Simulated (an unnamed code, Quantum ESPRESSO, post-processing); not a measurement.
# 2H-WSTe, 1 layer: capacitance across a vacuum gap, part 3 of 5

How does the Fermi level of 2H-WSTe, 1 layer move as charge is added against a counter-electrode?

Quantum ESPRESSO 7.5; plane-wave DFT, PBE, GBRV ultrasoft pseudopotentials; geometry by the unnamed code with PAW datasets.

So far. Step 3 (Ground state: charge -0.0294 e): Gauss's law asks for a slope of 180.95 q/A = -0.542 eV/Å in the gap; the run gives -0.539. Step 4 (Self-consistent run: charge -0.0147 e): The electrode's potential over the Fermi level goes from 2.278 to 3.438 eV, the far face's from 3.129 to 3.154 eV.

### Step 5. Ground state

q2.in

```
&control
  prefix = 'q2'
  outdir = './out'
  pseudo_dir = './pseudo'
  calculation = 'scf'
  tprnfor = .true.
/
&system
  ibrav = 0
  nat = 3
  ntyp = 3
  ecutwfc = 40
  ecutrho = 200
  occupations = 'smearing'
  smearing = 'fd'
  degauss = 0.004
  assume_isolated = 'esm'
  esm_bc = 'bc3'
  tot_charge = 0.0
/
&electrons
  conv_thr = 1e-08
  mixing_beta = 0.4
  electron_maxstep = 120
  mixing_mode = 'local-TF'
  startingpot = 'file'
/
ATOMIC_SPECIES
  Te  127.6000  te_pbe_v1.uspp.F.UPF
  W   183.8400  w_pbe_v1.2.uspp.F.UPF
  S   32.0600  s_pbe_v1.4.uspp.F.UPF
CELL_PARAMETERS angstrom
  3.36648409563339 0.00000000000000 -0.00000000000000
  -1.68324204781669 2.91546074825479 -0.00000000000000
  -0.00000000000000 -0.00000000000000 19.71365019120000
ATOMIC_POSITIONS crystal
  Te  0.333333333333 0.666666666667 0.066143087497
  W   -0.000000000000 -0.000000000000 0.163112737058
  S   0.333333333333 0.666666666667 0.238214550070
K_POINTS automatic
  30 30 1 0 0 0
```

Command:

```bash
$ cp -r out/q1.save out/q2.save
$ OMP_NUM_THREADS=1 mpirun -n 4 pw.x -nk 4 -in q2.in > q2.out
```

Output:

```text
[banner, memory and clock lines left out]
Program PWSCF v.7.5 starts
[...]
Message from routine setup:
[...]
number of electrons       =        26.00
     number of Kohn-Sham states=           17
     kinetic-energy cutoff     =      40.0000  Ry
     charge density cutoff     =     200.0000  Ry
[...]
number of k points=    91  Fermi-Dirac smearing, width (Ry)=  0.0040
[...]
Dense  grid:    62405 G-vectors     FFT dimensions: (  30,  30, 180)
[...]
The initial density is read from file :
[...]
negative rho (up, down):  6.422E-02 0.000E+00
     Starting wfcs are   21 randomized atomic wfcs
[...]
negative rho (up, down):  6.424E-02 0.000E+00
[...]
estimated scf accuracy    <       0.01152649 Ry
[...]
negative rho (up, down):  6.426E-02 0.000E+00
[...]
estimated scf accuracy    <       0.00698401 Ry
[...]
negative rho (up, down):  6.404E-02 0.000E+00
[...]
estimated scf accuracy    <       0.00045262 Ry
[...]
negative rho (up, down):  6.396E-02 0.000E+00
[...]
estimated scf accuracy    <       0.00115484 Ry
[...]
negative rho (up, down):  6.392E-02 0.000E+00
[...]
estimated scf accuracy    <       0.00008784 Ry
[...]
negative rho (up, down):  6.393E-02 0.000E+00
[...]
estimated scf accuracy    <       0.00027137 Ry
[...]
negative rho (up, down):  6.393E-02 0.000E+00
[...]
estimated scf accuracy    <       0.00024184 Ry
[...]
negative rho (up, down):  6.397E-02 0.000E+00
[...]
estimated scf accuracy    <       0.00002215 Ry
[...]
negative rho (up, down):  6.397E-02 0.000E+00
[...]
estimated scf accuracy    <       0.00001284 Ry
[...]
negative rho (up, down):  6.415E-02 0.000E+00
[...]
estimated scf accuracy    <       0.00000488 Ry
[...]
negative rho (up, down):  6.416E-02 0.000E+00
[...]
estimated scf accuracy    <       0.00000958 Ry
[...]
negative rho (up, down):  6.424E-02 0.000E+00
[...]
estimated scf accuracy    <       0.00000057 Ry
[...]
negative rho (up, down):  6.423E-02 0.000E+00
[...]
estimated scf accuracy    <       0.00000491 Ry
[...]
negative rho (up, down):  6.423E-02 0.000E+00
[...]
estimated scf accuracy    <       0.00000644 Ry
[...]
negative rho (up, down):  6.425E-02 0.000E+00
[...]
estimated scf accuracy    <       0.00000008 Ry
[...]
negative rho (up, down):  6.425E-02 0.000E+00
[...]
estimated scf accuracy    <       0.00000034 Ry
[...]
negative rho (up, down):  6.427E-02 0.000E+00
[...]
estimated scf accuracy    <       0.00000005 Ry
[...]
negative rho (up, down):  6.427E-02 0.000E+00
[...]
estimated scf accuracy    <       0.00000014 Ry
[...]
negative rho (up, down):  6.427E-02 0.000E+00
[...]
estimated scf accuracy    <       0.00000003 Ry
[...]
negative rho (up, down):  6.427E-02 0.000E+00
[...]
the Fermi energy is    -5.0903 ev
!    total energy              =    -209.81078037 Ry
     estimated scf accuracy    <          3.2E-09 Ry
     smearing contrib. (-TS)   =      -0.00000011 Ry
     internal energy E=F+TS    =    -209.81078026 Ry
[...]
one-electron contribution =   -5540.04504880 Ry
     hartree contribution      =    2764.51750437 Ry
     xc contribution           =     -64.16821401 Ry
     ewald contribution        =    2629.88497818 Ry
     convergence has been achieved in  20 iterations
     negative rho (up, down):  6.427E-02 0.000E+00
[...]
Total force =     0.008946     Total SCF correction =     0.000232
[...]
```

Numbers from this step:

| Quantity | Value |
| --- | --- |
| Fermi energy | -5.090 eV |
| vacuum line at the lower end of the cell, over the Fermi level | 3.657 eV |
| slope of the potential above | 2.41e-4 eV/Å |
| vacuum line at the upper end of the cell, over the Fermi level | 5.090 eV |

The run needed 20 iterations to bring the estimated error under 1e-08 Ry.

The electrode's potential over the Fermi level goes from 3.438 to 5.090 eV, the far face's from 3.154 to 3.657 eV. The neutral sheet has a gap, in which the smearing places the Fermi level.

### Step 6. Self-consistent run: charge 0.0147 e

q3.in is the input of step 5 with these lines changed:

```diff
@@ -1,3 +1,3 @@
 &control
-  prefix = 'q2'
+  prefix = 'q3'
   outdir = './out'
@@ -18,3 +18,3 @@
   esm_bc = 'bc3'
-  tot_charge = 0.0
+  tot_charge = 0.0147
 /
```

Command:

```bash
$ cp -r out/q2.save out/q3.save
$ OMP_NUM_THREADS=1 mpirun -n 4 pw.x -nk 4 -in q3.in > q3.out
```

Output:

```text
[banner, memory and clock lines left out]
Program PWSCF v.7.5 starts
[...]
Message from routine setup:
[...]
number of electrons       =        25.99
     number of Kohn-Sham states=           17
     kinetic-energy cutoff     =      40.0000  Ry
     charge density cutoff     =     200.0000  Ry
[...]
number of k points=    91  Fermi-Dirac smearing, width (Ry)=  0.0040
[...]
Dense  grid:    62405 G-vectors     FFT dimensions: (  30,  30, 180)
[...]
The initial density is read from file :
[...]
negative rho (up, down):  6.424E-02 0.000E+00
     Starting wfcs are   21 randomized atomic wfcs
[...]
negative rho (up, down):  6.425E-02 0.000E+00
[...]
estimated scf accuracy    <       0.01282571 Ry
[...]
negative rho (up, down):  6.429E-02 0.000E+00
[...]
estimated scf accuracy    <       0.00765145 Ry
[...]
negative rho (up, down):  6.410E-02 0.000E+00
[...]
estimated scf accuracy    <       0.00051775 Ry
[...]
negative rho (up, down):  6.398E-02 0.000E+00
[...]
estimated scf accuracy    <       0.00125141 Ry
[...]
negative rho (up, down):  6.391E-02 0.000E+00
[...]
estimated scf accuracy    <       0.00007965 Ry
[...]
negative rho (up, down):  6.392E-02 0.000E+00
[...]
estimated scf accuracy    <       0.00030848 Ry
[...]
negative rho (up, down):  6.389E-02 0.000E+00
[...]
estimated scf accuracy    <       0.00028891 Ry
[...]
negative rho (up, down):  6.397E-02 0.000E+00
[...]
estimated scf accuracy    <       0.00008247 Ry
[...]
negative rho (up, down):  6.404E-02 0.000E+00
[...]
estimated scf accuracy    <       0.00000637 Ry
[...]
negative rho (up, down):  6.405E-02 0.000E+00
[...]
estimated scf accuracy    <       0.00000941 Ry
[...]
negative rho (up, down):  6.405E-02 0.000E+00
[...]
estimated scf accuracy    <       0.00001189 Ry
[...]
negative rho (up, down):  6.417E-02 0.000E+00
[...]
estimated scf accuracy    <       0.00000576 Ry
[...]
negative rho (up, down):  6.422E-02 0.000E+00
[...]
estimated scf accuracy    <       0.00002926 Ry
[...]
negative rho (up, down):  6.423E-02 0.000E+00
[...]
estimated scf accuracy    <       0.00000183 Ry
[...]
negative rho (up, down):  6.423E-02 0.000E+00
[...]
estimated scf accuracy    <       0.00000054 Ry
[...]
negative rho (up, down):  6.423E-02 0.000E+00
[...]
estimated scf accuracy    <       0.00000018 Ry
[...]
negative rho (up, down):  6.427E-02 0.000E+00
[...]
estimated scf accuracy    <       0.00000013 Ry
[...]
negative rho (up, down):  6.428E-02 0.000E+00
[...]
estimated scf accuracy    <       0.00000047 Ry
[...]
negative rho (up, down):  6.428E-02 0.000E+00
[...]
estimated scf accuracy    <       0.00000002 Ry
[...]
negative rho (up, down):  6.428E-02 0.000E+00
[...]
estimated scf accuracy    <       0.00000002 Ry
[...]
negative rho (up, down):  6.429E-02 0.000E+00
[...]
the Fermi energy is    -6.7103 ev
!    total energy              =    -209.80416888 Ry
     estimated scf accuracy    <          1.4E-09 Ry
     smearing contrib. (-TS)   =      -0.00017665 Ry
     internal energy E=F+TS    =    -209.80399223 Ry
[...]
one-electron contribution =   -5537.92574865 Ry
     hartree contribution      =    2762.39631248 Ry
     xc contribution           =     -64.15953424 Ry
     ewald contribution        =    2629.88497818 Ry
     convergence has been achieved in  21 iterations
     negative rho (up, down):  6.429E-02 0.000E+00
[...]
Total force =     0.010471     Total SCF correction =     0.000115
[...]
```

Read from the output:

* Fermi energy: -6.710 eV
* vacuum line at the lower end of the cell, over the Fermi level: 4.165 eV
* slope of the potential above: 0.2700 eV/Å
* vacuum line at the upper end of the cell, over the Fermi level: 6.709 eV

The electrode's potential over the Fermi level goes from 5.090 to 6.709 eV, the far face's from 3.657 to 4.165 eV. The neutral sheet has a gap, in which the smearing places the Fermi level.

### Step 7. SCF with pw.x: charge 0.0294 e

q4.in is the input of step 6 with these lines changed:

```diff
@@ -1,3 +1,3 @@
 &control
-  prefix = 'q3'
+  prefix = 'q4'
   outdir = './out'
@@ -18,3 +18,3 @@
   esm_bc = 'bc3'
-  tot_charge = 0.0147
+  tot_charge = 0.0294
 /
```

Command:

```bash
$ cp -r out/q3.save out/q4.save
$ OMP_NUM_THREADS=1 mpirun -n 4 pw.x -nk 4 -in q4.in > q4.out
```

Output:

```text
[banner, memory and clock lines left out]
Program PWSCF v.7.5 starts
[...]
Message from routine setup:
[...]
number of electrons       =        25.97
     number of Kohn-Sham states=           17
     kinetic-energy cutoff     =      40.0000  Ry
     charge density cutoff     =     200.0000  Ry
[...]
number of k points=    91  Fermi-Dirac smearing, width (Ry)=  0.0040
[...]
Dense  grid:    62405 G-vectors     FFT dimensions: (  30,  30, 180)
[...]
The initial density is read from file :
[...]
negative rho (up, down):  6.425E-02 0.000E+00
     Starting wfcs are   21 randomized atomic wfcs
[...]
negative rho (up, down):  6.425E-02 0.000E+00
[...]
estimated scf accuracy    <       0.01279545 Ry
[...]
negative rho (up, down):  6.430E-02 0.000E+00
[...]
estimated scf accuracy    <       0.00762806 Ry
[...]
negative rho (up, down):  6.410E-02 0.000E+00
[...]
estimated scf accuracy    <       0.00050662 Ry
[...]
negative rho (up, down):  6.399E-02 0.000E+00
[...]
estimated scf accuracy    <       0.00123116 Ry
[...]
negative rho (up, down):  6.392E-02 0.000E+00
[...]
estimated scf accuracy    <       0.00008235 Ry
[...]
negative rho (up, down):  6.393E-02 0.000E+00
[...]
estimated scf accuracy    <       0.00028762 Ry
[...]
negative rho (up, down):  6.396E-02 0.000E+00
[...]
estimated scf accuracy    <       0.00027862 Ry
[...]
negative rho (up, down):  6.401E-02 0.000E+00
[...]
estimated scf accuracy    <       0.00007488 Ry
[...]
negative rho (up, down):  6.399E-02 0.000E+00
[...]
estimated scf accuracy    <       0.00000801 Ry
[...]
negative rho (up, down):  6.407E-02 0.000E+00
[...]
estimated scf accuracy    <       0.00000313 Ry
[...]
negative rho (up, down):  6.419E-02 0.000E+00
[...]
estimated scf accuracy    <       0.00000554 Ry
[...]
negative rho (up, down):  6.425E-02 0.000E+00
[...]
estimated scf accuracy    <       0.00000120 Ry
[...]
negative rho (up, down):  6.424E-02 0.000E+00
[...]
estimated scf accuracy    <       0.00000024 Ry
[...]
negative rho (up, down):  6.424E-02 0.000E+00
[...]
estimated scf accuracy    <       0.00000030 Ry
[...]
negative rho (up, down):  6.426E-02 0.000E+00
[...]
estimated scf accuracy    <       0.00000038 Ry
[...]
negative rho (up, down):  6.427E-02 0.000E+00
[...]
estimated scf accuracy    <       0.00000009 Ry
[...]
negative rho (up, down):  6.428E-02 0.000E+00
[...]
estimated scf accuracy    <       0.00000006 Ry
[...]
negative rho (up, down):  6.429E-02 0.000E+00
[...]
estimated scf accuracy    <       0.00000003 Ry
[...]
negative rho (up, down):  6.429E-02 0.000E+00
[...]
estimated scf accuracy    <       0.00000002 Ry
[...]
negative rho (up, down):  6.430E-02 0.000E+00
[...]
the Fermi energy is    -7.8599 ev
!    total energy              =    -209.79628731 Ry
     estimated scf accuracy    <          9.0E-09 Ry
     smearing contrib. (-TS)   =      -0.00026629 Ry
     internal energy E=F+TS    =    -209.79602102 Ry
[...]
one-electron contribution =   -5535.78634977 Ry
     hartree contribution      =    2760.25596268 Ry
     xc contribution           =     -64.15061212 Ry
     ewald contribution        =    2629.88497818 Ry
     convergence has been achieved in  20 iterations
     negative rho (up, down):  6.430E-02 0.000E+00
[...]
Total force =     0.012476     Total SCF correction =     0.000195
[...]
```

Numbers from this step:

| Quantity | Value |
| --- | --- |
| Fermi energy | -7.860 eV |
| vacuum line at the lower end of the cell, over the Fermi level | 4.193 eV |
| slope of the potential above | 0.5398 eV/Å |
| vacuum line at the upper end of the cell, over the Fermi level | 7.858 eV |

The electrode's potential over the Fermi level goes from 6.709 to 7.858 eV, the far face's from 4.165 to 4.193 eV.

### Step 8. Self-consistent run: charge 0.0588 e

q5.in is the input of step 7 with these lines changed:

```diff
@@ -1,3 +1,3 @@
 &control
-  prefix = 'q4'
+  prefix = 'q5'
   outdir = './out'
@@ -18,3 +18,3 @@
   esm_bc = 'bc3'
-  tot_charge = 0.0294
+  tot_charge = 0.0588
 /
```

Command:

```bash
$ cp -r out/q4.save out/q5.save
$ OMP_NUM_THREADS=1 mpirun -n 4 pw.x -nk 4 -in q5.in > q5.out
```

Output:

```text
[banner, memory and clock lines left out]
Program PWSCF v.7.5 starts
[...]
Message from routine setup:
[...]
number of electrons       =        25.94
     number of Kohn-Sham states=           17
     kinetic-energy cutoff     =      40.0000  Ry
     charge density cutoff     =     200.0000  Ry
[...]
number of k points=    91  Fermi-Dirac smearing, width (Ry)=  0.0040
[...]
Dense  grid:    62405 G-vectors     FFT dimensions: (  30,  30, 180)
[...]
The initial density is read from file :
[...]
negative rho (up, down):  6.422E-02 0.000E+00
     Starting wfcs are   21 randomized atomic wfcs
[...]
negative rho (up, down):  6.427E-02 0.000E+00
[...]
estimated scf accuracy    <       0.05301322 Ry
[...]
negative rho (up, down):  6.455E-02 0.000E+00
[...]
estimated scf accuracy    <       0.03032080 Ry
[...]
negative rho (up, down):  6.438E-02 0.000E+00
[...]
estimated scf accuracy    <       0.00245852 Ry
[...]
negative rho (up, down):  6.401E-02 0.000E+00
[...]
estimated scf accuracy    <       0.00471712 Ry
[...]
negative rho (up, down):  6.378E-02 0.000E+00
[...]
estimated scf accuracy    <       0.00025020 Ry
[...]
negative rho (up, down):  6.387E-02 0.000E+00
[...]
estimated scf accuracy    <       0.00119984 Ry
[...]
negative rho (up, down):  6.374E-02 0.000E+00
[...]
estimated scf accuracy    <       0.00082392 Ry
[...]
negative rho (up, down):  6.372E-02 0.000E+00
[...]
estimated scf accuracy    <       0.00006666 Ry
[...]
negative rho (up, down):  6.371E-02 0.000E+00
[...]
estimated scf accuracy    <       0.00003612 Ry
[...]
negative rho (up, down):  6.402E-02 0.000E+00
[...]
estimated scf accuracy    <       0.00006970 Ry
[...]
negative rho (up, down):  6.430E-02 0.000E+00
[...]
estimated scf accuracy    <       0.00000574 Ry
[...]
negative rho (up, down):  6.414E-02 0.000E+00
[...]
estimated scf accuracy    <       0.00005874 Ry
[...]
negative rho (up, down):  6.420E-02 0.000E+00
[...]
estimated scf accuracy    <       0.00005862 Ry
[...]
negative rho (up, down):  6.420E-02 0.000E+00
[...]
estimated scf accuracy    <       0.00000548 Ry
[...]
negative rho (up, down):  6.430E-02 0.000E+00
[...]
estimated scf accuracy    <       0.00000258 Ry
[...]
negative rho (up, down):  6.429E-02 0.000E+00
[...]
estimated scf accuracy    <       0.00000347 Ry
[...]
negative rho (up, down):  6.429E-02 0.000E+00
[...]
estimated scf accuracy    <       0.00000195 Ry
[...]
negative rho (up, down):  6.430E-02 0.000E+00
[...]
estimated scf accuracy    <       0.00000190 Ry
[...]
negative rho (up, down):  6.430E-02 0.000E+00
[...]
estimated scf accuracy    <       0.00000047 Ry
[...]
negative rho (up, down):  6.430E-02 0.000E+00
[...]
estimated scf accuracy    <       0.00000010 Ry
[...]
negative rho (up, down):  6.431E-02 0.000E+00
[...]
the Fermi energy is   -10.1482 ev
!    total energy              =    -209.77682263 Ry
     estimated scf accuracy    <          8.8E-09 Ry
     smearing contrib. (-TS)   =      -0.00035399 Ry
     internal energy E=F+TS    =    -209.77646864 Ry
[...]
one-electron contribution =   -5531.46571338 Ry
     hartree contribution      =    2755.93661002 Ry
     xc contribution           =     -64.13234346 Ry
     ewald contribution        =    2629.88497818 Ry
     convergence has been achieved in  21 iterations
     negative rho (up, down):  6.431E-02 0.000E+00
[...]
Total force =     0.016877     Total SCF correction =     0.000160
[...]
```

This step gave:

| Quantity | Value |
| --- | --- |
| Fermi energy | -10.15 eV |
| vacuum line at the lower end of the cell, over the Fermi level | 4.215 eV |
| slope of the potential above | 1.079 eV/Å |
| vacuum line at the upper end of the cell, over the Fermi level | 10.14 eV |

The electrode's potential over the Fermi level goes from 7.858 to 10.145 eV, the far face's from 4.193 to 4.215 eV.

Gauss's law asks for a slope of 180.95 q/A = 1.084 eV/Å in the gap; the run gives 1.079.

Each curve counts from the Fermi level of its own run.

The potential energy (potential at -0.0294 e) oscillates, so the rows of the table below give means over windows of 1 Å about each position, cut where the curve ends. Its maxima inside the range that stand out by 2 % of the span (Å: eV): 1.3: 22.0, 4.0: -7.72, 6.6: 3.89. Its minima: 0.3: -1.13, 3.2: -11.9, 4.6: -13.0.

The runs together. The potential energy by z; means over each step:

| z (Å) | potential at -0.0294 e (eV) | potential at -0.0147 e (eV) | potential at 0 e (eV) | potential at 0.0147 e (eV) | potential at 0.0294 e (eV) | potential at 0.0588 e (eV) |
| --- | --- | --- | --- | --- | --- | --- |
| -9 | 3.13 | 3.15 | 3.66 | 4.16 | 4.19 | 4.21 |
| -8 | 3.13 | 3.15 | 3.66 | 4.16 | 4.19 | 4.21 |
| -7 | 3.13 | 3.15 | 3.66 | 4.16 | 4.19 | 4.21 |
| -6 | 3.13 | 3.15 | 3.66 | 4.16 | 4.19 | 4.21 |
| -5 | 3.13 | 3.15 | 3.66 | 4.16 | 4.19 | 4.21 |
| -4 | 3.13 | 3.15 | 3.66 | 4.16 | 4.19 | 4.21 |
| -3 | 3.13 | 3.15 | 3.66 | 4.16 | 4.19 | 4.21 |
| -2 | 3.12 | 3.14 | 3.65 | 4.16 | 4.18 | 4.20 |
| -1 | 2.97 | 3.00 | 3.50 | 4.01 | 4.04 | 4.06 |
| 0 | 0.973 | 1.00 | 1.51 | 2.01 | 2.04 | 2.06 |
| 1 | 14.0 | 14.0 | 14.5 | 15.0 | 15.0 | 15.0 |
| 2 | 3.23 | 3.26 | 3.78 | 4.28 | 4.30 | 4.32 |
| 3 | -10.4 | -10.4 | -9.85 | -9.35 | -9.32 | -9.30 |
| 4 | -9.35 | -9.30 | -8.78 | -8.27 | -8.24 | -8.22 |
| 5 | -7.87 | -7.80 | -7.25 | -6.72 | -6.67 | -6.61 |
| 6 | 3.11 | 3.29 | 3.95 | 4.58 | 4.73 | 5.02 |
| 7 | 3.75 | 4.15 | 5.04 | 5.89 | 6.27 | 7.02 |
| 8 | 3.28 | 3.94 | 5.09 | 6.21 | 6.85 | 8.13 |
| 9 | 2.74 | 3.67 | 5.09 | 6.48 | 7.40 | 9.22 |

### Step 9. Potential against charge, and the capacitance

The electrode's potential less the Fermi level by charge of the slab:

| charge of the slab (1e13 e/cm²) | electrode's potential less the Fermi level (eV) |
| --- | --- |
| -3.00 | 2.28 |
| -1.50 | 3.44 |
| 0.00 | 5.09 |
| 1.50 | 6.71 |
| 3.00 | 7.86 |
| 5.99 | 10.1 |

Slopes between neighbouring charges; a slope that includes zero charge spans the gap. Differential capacitance against charge of the slab:

| charge of the slab (1e13 e/cm²) | differential capacitance (μF/cm²) |
| --- | --- |
| -2.25 | 2.07 |
| -0.75 | 1.45 |
| 0.75 | 1.48 |
| 2.25 | 2.09 |
| 4.49 | 2.10 |

(Part 3 of 5 ends here.)

[Logs are printed without paths, hosts, clocks, repeated set-up lines and the standing remarks that a program may print on its own settings, such as how far it seeks lower states.]

[Hosts, paths, dates, database ids (printed as entryN), source tags and the programs' standing remarks are cut or masked in the printed files.]

[Maps of the electrostatic potential energy from the unnamed code leave out the sawtooth potential of an applied field or a dipole correction, so their vacuum need not be flat; planar profiles and work functions include it.]
